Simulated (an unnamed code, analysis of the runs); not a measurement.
# From contact to tunnelling in a linear In chain, part 3 of 4

Aim: how does the conductance of a linear In chain fall as one bond is opened?

unnamed code; DFT LDA, plane waves, PAW; relaxation of a chain's period (the session's first sound run).

So far, conductance of the junction (G₀): step 4 (transmission, stretch of the bond -0.2 Å) 2.95; step 5 (stretch of the bond 0.3 Å) 2.85. Also conductance of the lead as this run defines it (G₀): step 3 (the perfect wire) 3.00.

## (7) The open system, stretch of the bond 0.7 Å

This step: DFT LDA, plane waves, PAW; transmission of a junction in a chain (unnamed code).

The bond is now opened by 0.7 Å, the other bonds kept.

The cell differs from the one that the last finished run ended in (c 32.502 → 32.902 Å).

Input file input.yaml:

```yaml
crystal:
  lattice:
    - [7.5, 0.0, 0.0]
    - [0.0, 7.5, 0.0]
    - [0.0, 0.0, 32.9016612972]
  atoms:
    - { symbol: In, position: [0.5, 0.5, 0.0] }
    - { symbol: In, position: [0.5, 0.5, 0.081560373] }
    - { symbol: In, position: [0.5, 0.5, 0.163120746] }
    - { symbol: In, position: [0.5, 0.5, 0.24468112] }
    - { symbol: In, position: [0.5, 0.5, 0.326241493] }
    - { symbol: In, position: [0.5, 0.5, 0.407801866] }
    - { symbol: In, position: [0.5, 0.5, 0.510637761] }
    - { symbol: In, position: [0.5, 0.5, 0.592198134] }
    - { symbol: In, position: [0.5, 0.5, 0.673758507] }
    - { symbol: In, position: [0.5, 0.5, 0.75531888] }
    - { symbol: In, position: [0.5, 0.5, 0.836879254] }
    - { symbol: In, position: [0.5, 0.5, 0.918439627] }
kpoints:
  mp_grid: { grid: [1, 1, 4] }
scf:
  occupations: { method: fermi_dirac, width: 0.05 }
hamiltonian:
  xc: lda
output:
  transmission:
    e_range: [-2, 2]
    de: 0.035
    kmesh: [1, 1]
    reduced_basis: true
    leads: [[11, 0]]
  dos: { projected: true, e_range: [-4, 3] }
  write_potential: true
  write_density: true
  volumetric_format: npy
```

Command:

```sh
> dft run input.yaml --threads 4 --pin off --max-ram 8192MiB --backend cpu --events-out ev --progress --plain --runs-dir out
```

Numbers of over 12 decimals in the logs are rounded to 6 here.

What it wrote:

```text
[...]
Crystal: 12 atoms, lattice volume = 1850.718 Å³
Basis set: ecut = 420 eV, 36237 PW (Γ)
Bands: 94, of which v1, the nominal top of the filled ones, is band 78 counted from 1 (77 counted from 0)
Symmetry: 16 space group operations
[...]
k-points: 3 of 4
[...]
basis      : 497 plane waves across, 42 finite elements along
  points     : 1, standing for a mesh of 1 x 1
[...]
filled         : 12.2 meV over the level at which it is neutral
    channels       : 3.000000e0 a spin
[...]
junction   : crystal 0 to crystal 0, -0.64 to 29.57 Å
    transmission   : 2.254234e0 a spin
[...]
conductance    : 3.0737e14 S/m² at 300 K (3.0720e14 on every other energy)
[...]
resistance     : 8.3345e-4 Ω µm² beyond half of each lead's own
[key lines of the parts left out:]
SCF converged after 11 iterations
Free energy (F): -65466.662181 eV
Fermi energy:    -1.477145 eV
```

It took 90 s on 4 threads of AMD EPYC 7R43, shared host; peak memory 2.9 GiB.

Table of transmission, one spin by energy, zero at the Fermi level:

energy (eV), transmission, one spin and a bar:
```
   -2.000       0.74 ##########
   -1.895       0.76 ##########
   -1.790       0.77 ##########
   -1.685       0.79 ###########
   -1.615       0.80 ###########
   -1.510       0.82 ###########
   -1.405       0.83 ###########
   -1.300       0.00 
   -1.195       0.00 
   -1.090       0.00 
   -0.985       0.00 
   -0.915       0.00 
   -0.810       0.26 ###
   -0.705       0.51 #######
   -0.600       0.60 ########
   -0.495       0.65 #########
   -0.390       0.68 #########
   -0.285       0.77 ##########
   -0.215       1.36 ##################
   -0.110       2.04 ###########################
   -0.005       2.25 ##############################
    0.030       2.26 ##############################
    0.100       2.21 #############################
    0.205       2.09 ############################
    0.310       2.00 ###########################
    0.415       1.95 ##########################
    0.485       1.94 ##########################
    0.590       1.94 ##########################
    0.695       1.97 ##########################
    0.800       2.00 ###########################
    0.905       2.03 ###########################
    1.010       2.06 ###########################
    1.115       2.08 ############################
    1.185       2.10 ############################
    1.290       2.13 ############################
    1.395       2.15 #############################
    1.500       2.17 #############################
    1.605       2.19 #############################
    1.710       2.21 #############################
    1.815       2.22 ##############################
    1.885       2.23 ##############################
```

The conductance is 2.23 G₀, with 3 channels a spin open in the lead. The conductance is 0.78 times that of the last run that gave one. The lead's Hamiltonian steps by 13.9 meV, which the program lets pass, though it counts in the error estimate.

## (8) Transmission between the leads, stretch of the bond 1.2 Å

The bond is now opened by 1.2 Å, the other bonds kept.

The cell differs from the one that the last finished run ended in (c 32.902 → 33.402 Å).

input.yaml, the sections that differ from step 7:

```yaml
crystal:
  lattice:
    - [7.5, 0.0, 0.0]
    - [0.0, 7.5, 0.0]
    - [0.0, 0.0, 33.4016612972]
  atoms:
    - { symbol: In, position: [0.5, 0.5, 0.0] }
    - { symbol: In, position: [0.5, 0.5, 0.08033947] }
    - { symbol: In, position: [0.5, 0.5, 0.160678941] }
    - { symbol: In, position: [0.5, 0.5, 0.241018411] }
    - { symbol: In, position: [0.5, 0.5, 0.321357881] }
    - { symbol: In, position: [0.5, 0.5, 0.401697351] }
    - { symbol: In, position: [0.5, 0.5, 0.517963178] }
    - { symbol: In, position: [0.5, 0.5, 0.598302649] }
    - { symbol: In, position: [0.5, 0.5, 0.678642119] }
    - { symbol: In, position: [0.5, 0.5, 0.758981589] }
    - { symbol: In, position: [0.5, 0.5, 0.839321059] }
    - { symbol: In, position: [0.5, 0.5, 0.91966053] }
# kpoints, scf, hamiltonian, output: as in step 7
```

What it wrote:

```text
[...]
Crystal: 12 atoms, lattice volume = 1878.843 Å³
Basis set: ecut = 420 eV, 36767 PW (Γ)
Bands: 94, of which v1, the nominal top of the filled ones, is band 78 counted from 1 (77 counted from 0)
Symmetry: 16 space group operations
[...]
k-points: 3 of 4
[...]
basis      : 497 plane waves across, 42 finite elements along
  points     : 1, standing for a mesh of 1 x 1
[...]
filled         : 21.2 meV over the level at which it is neutral
    channels       : 3.000000e0 a spin
[...]
junction   : crystal 0 to crystal 0, -0.64 to 30.07 Å
    transmission   : 1.254779e0 a spin
[...]
conductance    : 1.6920e14 S/m² at 300 K (1.6898e14 on every other energy)
[...]
resistance     : 3.4901e-3 Ω µm² beyond half of each lead's own
[key lines of the parts left out:]
SCF converged after 12 iterations
Free energy (F): -65466.463968 eV
Fermi energy:    -1.498058 eV
```

Elapsed: 1.9 min, on 4 threads; peak memory 2.9 GiB; 6.7 min of CPU time.

The conductance is 1.23 G₀, with 3 channels a spin open in the lead. The conductance is 0.55 times that of the last run that gave one. The lead's Hamiltonian steps by 20.4 meV, which the program lets pass, though it counts in the error estimate.

## (9) Transmission between the leads, stretch of the bond 1.8 Å

The bond is now opened by 1.8 Å, the other bonds kept.

The cell differs from the one that the last finished run ended in (c 33.402 → 34.002 Å).

Input file input.yaml:

```yaml
crystal:
  lattice:
    - [7.5, 0.0, 0.0]
    - [0.0, 7.5, 0.0]
    - [0.0, 0.0, 34.0016612972]
  atoms:
    - { symbol: In, position: [0.5, 0.5, 0.0] }
    - { symbol: In, position: [0.5, 0.5, 0.078921784] }
    - { symbol: In, position: [0.5, 0.5, 0.157843568] }
    - { symbol: In, position: [0.5, 0.5, 0.236765353] }
    - { symbol: In, position: [0.5, 0.5, 0.315687137] }
    - { symbol: In, position: [0.5, 0.5, 0.394608921] }
    - { symbol: In, position: [0.5, 0.5, 0.526469295] }
    - { symbol: In, position: [0.5, 0.5, 0.605391079] }
    - { symbol: In, position: [0.5, 0.5, 0.684312863] }
    - { symbol: In, position: [0.5, 0.5, 0.763234647] }
    - { symbol: In, position: [0.5, 0.5, 0.842156432] }
    - { symbol: In, position: [0.5, 0.5, 0.921078216] }
kpoints:
  mp_grid: { grid: [1, 1, 4] }
scf:
  occupations: { method: fermi_dirac, width: 0.05 }
hamiltonian:
  xc: lda
output:
  transmission:
    e_range: [-2, 2]
    de: 0.035
    kmesh: [1, 1]
    reduced_basis: true
    leads: [[11, 0]]
  dos: { projected: true, e_range: [-4, 3] }
  write_potential: true
  write_density: true
  volumetric_format: npy
  elf: true
```

What it wrote:

```text
[...]
Crystal: 12 atoms, lattice volume = 1912.593 Å³
Basis set: ecut = 420 eV, 37425 PW (Γ)
Bands: 94, of which v1, the nominal top of the filled ones, is band 78 counted from 1 (77 counted from 0)
Symmetry: 16 space group operations
[...]
k-points: 3 of 4
[...]
basis      : 497 plane waves across, 43 finite elements along
  points     : 1, standing for a mesh of 1 x 1
[...]
filled         : 28.7 meV over the level at which it is neutral
    channels       : 3.000000e0 a spin
[...]
junction   : crystal 0 to crystal 0, -0.64 to 30.67 Å
    transmission   : 4.615781e-1 a spin
[...]
conductance    : 6.2071e13 S/m² at 300 K (6.1973e13 on every other energy)
[...]
resistance     : 1.3691e-2 Ω µm² beyond half of each lead's own
[key lines of the parts left out:]
SCF converged after 13 iterations
Free energy (F): -65466.324175 eV
Fermi energy:    -1.530993 eV
```

Wall time 85 s (4 threads); peak memory 3 GiB; 4.9 min of CPU time.

The transmission, one spin by energy, zero at the Fermi level:

| energy (eV) | transmission, one spin |
| --- | --- |
| -2.000 | 0.121 |
| -1.790 | 0.138 |
| -1.615 | 0.152 |
| -1.510 | 0.156 |
| -1.405 | 0.130 |
| -1.195 | 0 |
| -0.985 | 0 |
| -0.810 | 0.0487 |
| -0.600 | 0.124 |
| -0.390 | 0.162 |
| -0.215 | 0.229 |
| -0.005 | 0.462 |
| 0.030 | 0.467 |
| 0.205 | 0.408 |
| 0.415 | 0.386 |
| 0.590 | 0.405 |
| 0.800 | 0.447 |
| 1.010 | 0.494 |
| 1.185 | 0.535 |
| 1.395 | 0.588 |
| 1.605 | 0.646 |
| 1.815 | 0.705 |

The conductance is 0.451 G₀, with 3 channels a spin open in the lead. The conductance is 0.37 times that of the last run that gave one. The lead's Hamiltonian steps by 24.6 meV, which the program lets pass, though it counts in the error estimate. The largest term of the program's error estimate is 5 %.

## (10) Conductance and thermopower from T(E)

This step: Landauer integrals over the computed T(E), interpolated linearly between its energies (analysis of the runs above).

Numbers from this step:

```
conductance at 300 K, interpolated from T(E) : 0.4495 G₀
thermopower at 300 K                         : -6.321 μV/K
Lorenz number over L0                        : 0.9271
```

T(E) held rigid; rough near sharp steps of T(E). Conductance at 300 K against shift of the leads' level:

| shift of the leads' level (eV) | conductance at 300 K (G₀) |
| --- | --- |
| -1.65 | 0.149 |
| -1.55 | 0.154 |
| -1.45 | 0.140 |
| -1.35 | 0.0523 |
| -1.25 | 0.00205 |
| -0.85 | 0.0252 |
| -0.75 | 0.0756 |
| -0.65 | 0.110 |
| -0.50 | 0.144 |
| -0.40 | 0.161 |
| -0.30 | 0.185 |
| -0.20 | 0.250 |
| -0.10 | 0.363 |
| 0.00 | 0.450 |
| 0.10 | 0.446 |
| 0.20 | 0.412 |
| 0.30 | 0.391 |
| 0.40 | 0.387 |
| 0.50 | 0.393 |
| 0.60 | 0.407 |
| 0.70 | 0.426 |
| 0.80 | 0.447 |
| 0.95 | 0.480 |
| 1.05 | 0.503 |
| 1.15 | 0.527 |
| 1.25 | 0.551 |
| 1.35 | 0.577 |
| 1.45 | 0.603 |
| 1.55 | 0.631 |
| 1.65 | 0.659 |

T(E) held rigid; rough near sharp steps of T(E). The thermopower at 300 K by shift of the leads' level:

| shift of the leads' level (eV) | thermopower at 300 K (μV/K) |
| --- | --- |
| -1.65 | -3.49 |
| -1.55 | 0.448 |
| -1.50 | 6.78 |
| -1.40 | 59.4 |
| -1.35 | 139 |
| -1.25 | 430 |
| -0.85 | -134 |
| -0.80 | -71.4 |
| -0.70 | -26.7 |
| -0.60 | -14.2 |
| -0.55 | -11.3 |
| -0.45 | -8.13 |
| -0.40 | -7.95 |
| -0.30 | -16.3 |
| -0.20 | -26.6 |
| -0.15 | -27.5 |
| -0.05 | -15.2 |
| 0.05 | 0.663 |
| 0.10 | 4.59 |
| 0.20 | 5.18 |
| 0.25 | 3.80 |
| 0.35 | 0.842 |
| 0.45 | -1.28 |
| 0.50 | -2.01 |
| 0.60 | -2.96 |
| 0.70 | -3.41 |
| 0.75 | -3.51 |
| 0.85 | -3.55 |
| 0.90 | -3.52 |
| 1.00 | -3.43 |
| 1.10 | -3.36 |
| 1.15 | -3.33 |
| 1.25 | -3.31 |
| 1.35 | -3.30 |
| 1.40 | -3.30 |
| 1.50 | -3.26 |
| 1.55 | -3.23 |
| 1.65 | -3.14 |

The two levels move by half the bias each and T(E) is held rigid. The current from the zero-bias T(E) by bias:

| bias (V) | current from the zero-bias T(E) (μA) |
| --- | --- |
| 0.000 | 0 |
| 0.100 | 3.45 |
| 0.200 | 6.72 |
| 0.300 | 9.70 |
| 0.400 | 12.4 |
| 0.500 | 14.8 |
| 0.600 | 17.1 |
| 0.700 | 19.3 |
| 0.800 | 21.5 |
| 0.900 | 23.6 |
| 1.000 | 25.7 |
| 1.100 | 27.7 |
| 1.200 | 29.8 |
| 1.300 | 31.9 |
| 1.400 | 33.9 |
| 1.500 | 35.9 |
| 1.600 | 37.8 |
| 1.700 | 39.7 |
| 1.800 | 41.6 |
| 1.900 | 43.4 |
| 2.000 | 45.3 |

The thermopower is -6.32 μV/K. The Lorenz ratio is 0.93, where the Wiedemann-Franz law gives 1. Moving the level by up to 0.1 eV either way gives -23 to 4.6 μV/K.

## (11) Transmission between the leads, stretch of the bond 2.5 Å

This step: DFT LDA, plane waves, PAW; transmission of a junction in a chain (unnamed code).

The bond is now opened by 2.5 Å, the other bonds kept.

The cell differs from the one that the last finished run ended in (c 34.002 → 34.702 Å).

Input file input.yaml:

```yaml
crystal:
  lattice:
    - [7.5, 0.0, 0.0]
    - [0.0, 7.5, 0.0]
    - [0.0, 0.0, 34.7016612972]
  atoms:
    - { symbol: In, position: [0.5, 0.5, 0.0] }
    - { symbol: In, position: [0.5, 0.5, 0.077329778] }
    - { symbol: In, position: [0.5, 0.5, 0.154659557] }
    - { symbol: In, position: [0.5, 0.5, 0.231989335] }
    - { symbol: In, position: [0.5, 0.5, 0.309319113] }
    - { symbol: In, position: [0.5, 0.5, 0.386648892] }
    - { symbol: In, position: [0.5, 0.5, 0.53602133] }
    - { symbol: In, position: [0.5, 0.5, 0.613351108] }
    - { symbol: In, position: [0.5, 0.5, 0.690680887] }
    - { symbol: In, position: [0.5, 0.5, 0.768010665] }
    - { symbol: In, position: [0.5, 0.5, 0.845340443] }
    - { symbol: In, position: [0.5, 0.5, 0.922670222] }
kpoints:
  mp_grid: { grid: [1, 1, 4] }
scf:
  occupations: { method: fermi_dirac, width: 0.05 }
hamiltonian:
  xc: lda
output:
  transmission:
    e_range: [-2, 2]
    de: 0.035
    kmesh: [1, 1]
    reduced_basis: true
    leads: [[11, 0]]
  dos: { projected: true, e_range: [-4, 3] }
  write_potential: true
  write_density: true
  volumetric_format: npy
```

What it wrote:

```text
[...]
Crystal: 12 atoms, lattice volume = 1951.968 Å³
Basis set: ecut = 420 eV, 38243 PW (Γ)
Bands: 94, of which v1, the nominal top of the filled ones, is band 78 counted from 1 (77 counted from 0)
Symmetry: 16 space group operations
[...]
k-points: 3 of 4
[...]
basis      : 497 plane waves across, 44 finite elements along
  points     : 1, standing for a mesh of 1 x 1
[...]
filled         : 32.7 meV over the level at which it is neutral
    channels       : 3.000000e0 a spin
[...]
junction   : crystal 0 to crystal 0, -0.64 to 31.37 Å
    transmission   : 1.215287e-1 a spin
[...]
conductance    : 1.6433e13 S/m² at 300 K (1.6414e13 on every other energy)
[...]
resistance     : 5.8431e-2 Ω µm² beyond half of each lead's own
[key lines of the parts left out:]
SCF converged after 13 iterations
Free energy (F): -65466.249329 eV
Fermi energy:    -1.570254 eV
```

It took 76 s on 4 threads; peak memory 3 GiB.

The conductance is 0.119 G₀, with 3 channels a spin open in the lead. The conductance is 0.26 times that of the last run that gave one. The lead's Hamiltonian steps by 26.6 meV, which the program calls too much for a lead. The largest term of the program's error estimate is 6 %.

## (12) Transmission, stretch of the bond 3.3 Å

The bond is now opened by 3.3 Å, the other bonds kept.

The cell differs from the one that the last finished run ended in (c 34.702 → 35.502 Å).

input.yaml, the sections that differ from step 11:

```yaml
crystal:
  lattice:
    - [7.5, 0.0, 0.0]
    - [0.0, 7.5, 0.0]
    - [0.0, 0.0, 35.5016612972]
  atoms:
    - { symbol: In, position: [0.5, 0.5, 0.0] }
    - { symbol: In, position: [0.5, 0.5, 0.075587217] }
    - { symbol: In, position: [0.5, 0.5, 0.151174434] }
    - { symbol: In, position: [0.5, 0.5, 0.226761651] }
    - { symbol: In, position: [0.5, 0.5, 0.302348868] }
    - { symbol: In, position: [0.5, 0.5, 0.377936085] }
    - { symbol: In, position: [0.5, 0.5, 0.546476698] }
    - { symbol: In, position: [0.5, 0.5, 0.622063915] }
    - { symbol: In, position: [0.5, 0.5, 0.697651132] }
    - { symbol: In, position: [0.5, 0.5, 0.773238349] }
    - { symbol: In, position: [0.5, 0.5, 0.848825566] }
    - { symbol: In, position: [0.5, 0.5, 0.924412783] }
# kpoints, scf, hamiltonian, output: as in step 11
```

What it wrote:

```text
[...]
Crystal: 12 atoms, lattice volume = 1996.968 Å³
Basis set: ecut = 420 eV, 39087 PW (Γ)
Bands: 94, of which v1, the nominal top of the filled ones, is band 78 counted from 1 (77 counted from 0)
Symmetry: 16 space group operations
[...]
k-points: 3 of 4
[...]
basis      : 497 plane waves across, 45 finite elements along
  points     : 1, standing for a mesh of 1 x 1
[...]
filled         : 34.0 meV over the level at which it is neutral
    channels       : 3.000000e0 a spin
[...]
junction   : crystal 0 to crystal 0, -0.64 to 32.17 Å
    transmission   : 2.448674e-2 a spin
[...]
conductance    : 3.3374e12 S/m² at 300 K (3.3356e12 on every other energy)
[...]
resistance     : 2.9722e-1 Ω µm² beyond half of each lead's own
[key lines of the parts left out:]
SCF converged after 13 iterations
Free energy (F): -65466.218072 eV
Fermi energy:    -1.613924 eV
```

It took 91 s on 4 threads; peak memory 3.1 GiB; 5.3 min of CPU time.

The conductance is 0.0242 G₀, with 3 channels a spin open in the lead. The conductance is 0.20 times that of the last run that gave one. The lead's Hamiltonian steps by 27.2 meV, which the program calls too much for a lead. The largest term of the program's error estimate is 6 %.

## (13) The open system, stretch of the bond 4.2 Å

The bond is now opened by 4.2 Å, the other bonds kept.

The cell differs from the one that the last finished run ended in (c 35.502 → 36.402 Å).

input.yaml, the sections that differ from step 12:

```yaml
crystal:
  lattice:
    - [7.5, 0.0, 0.0]
    - [0.0, 7.5, 0.0]
    - [0.0, 0.0, 36.4016612972]
  atoms:
    - { symbol: In, position: [0.5, 0.5, 0.0] }
    - { symbol: In, position: [0.5, 0.5, 0.073718388] }
    - { symbol: In, position: [0.5, 0.5, 0.147436775] }
    - { symbol: In, position: [0.5, 0.5, 0.221155163] }
    - { symbol: In, position: [0.5, 0.5, 0.29487355] }
    - { symbol: In, position: [0.5, 0.5, 0.368591938] }
    - { symbol: In, position: [0.5, 0.5, 0.557689675] }
    - { symbol: In, position: [0.5, 0.5, 0.631408062] }
    - { symbol: In, position: [0.5, 0.5, 0.70512645] }
    - { symbol: In, position: [0.5, 0.5, 0.778844837] }
    - { symbol: In, position: [0.5, 0.5, 0.852563225] }
    - { symbol: In, position: [0.5, 0.5, 0.926281612] }
# kpoints, scf, hamiltonian, output: as in step 12
```

What it wrote:

```text
[...]
Crystal: 12 atoms, lattice volume = 2047.593 Å³
Basis set: ecut = 420 eV, 40065 PW (Γ)
Bands: 94, of which v1, the nominal top of the filled ones, is band 78 counted from 1 (77 counted from 0)
Symmetry: 16 space group operations
[...]
k-points: 3 of 4
[...]
basis      : 497 plane waves across, 46 finite elements along
  points     : 1, standing for a mesh of 1 x 1
[...]
filled         : 34.3 meV over the level at which it is neutral
    channels       : 3.000000e0 a spin
[...]
junction   : crystal 0 to crystal 0, -0.64 to 33.07 Å
    transmission   : 3.906941e-3 a spin
[...]
conductance    : 5.3657e11 S/m² at 300 K (5.3661e11 on every other energy)
[...]
resistance     : 1.8613e0 Ω µm² beyond half of each lead's own
[key lines of the parts left out:]
SCF converged after 13 iterations
Free energy (F): -65466.207806 eV
Fermi energy:    -1.661822 eV
```

It took 81 s on 4 threads; peak memory 3.1 GiB; 4.7 min of CPU time.

The conductance is 0.00390 G₀, with 3 channels a spin open in the lead. The conductance is 0.16 times that of the last run that gave one. The lead's Hamiltonian steps by 27.3 meV, which the program calls too much for a lead. The largest term of the program's error estimate is 8 %.

(Continued in part 4 of 4.)

[Logs are printed without paths, hosts, clocks, repeated set-up lines and the standing remarks that a program may print on its own settings, such as how far it seeks lower states.]

[Hosts, paths, dates, database ids (printed as entryN), source tags and the programs' standing remarks are cut or masked in the printed files.]
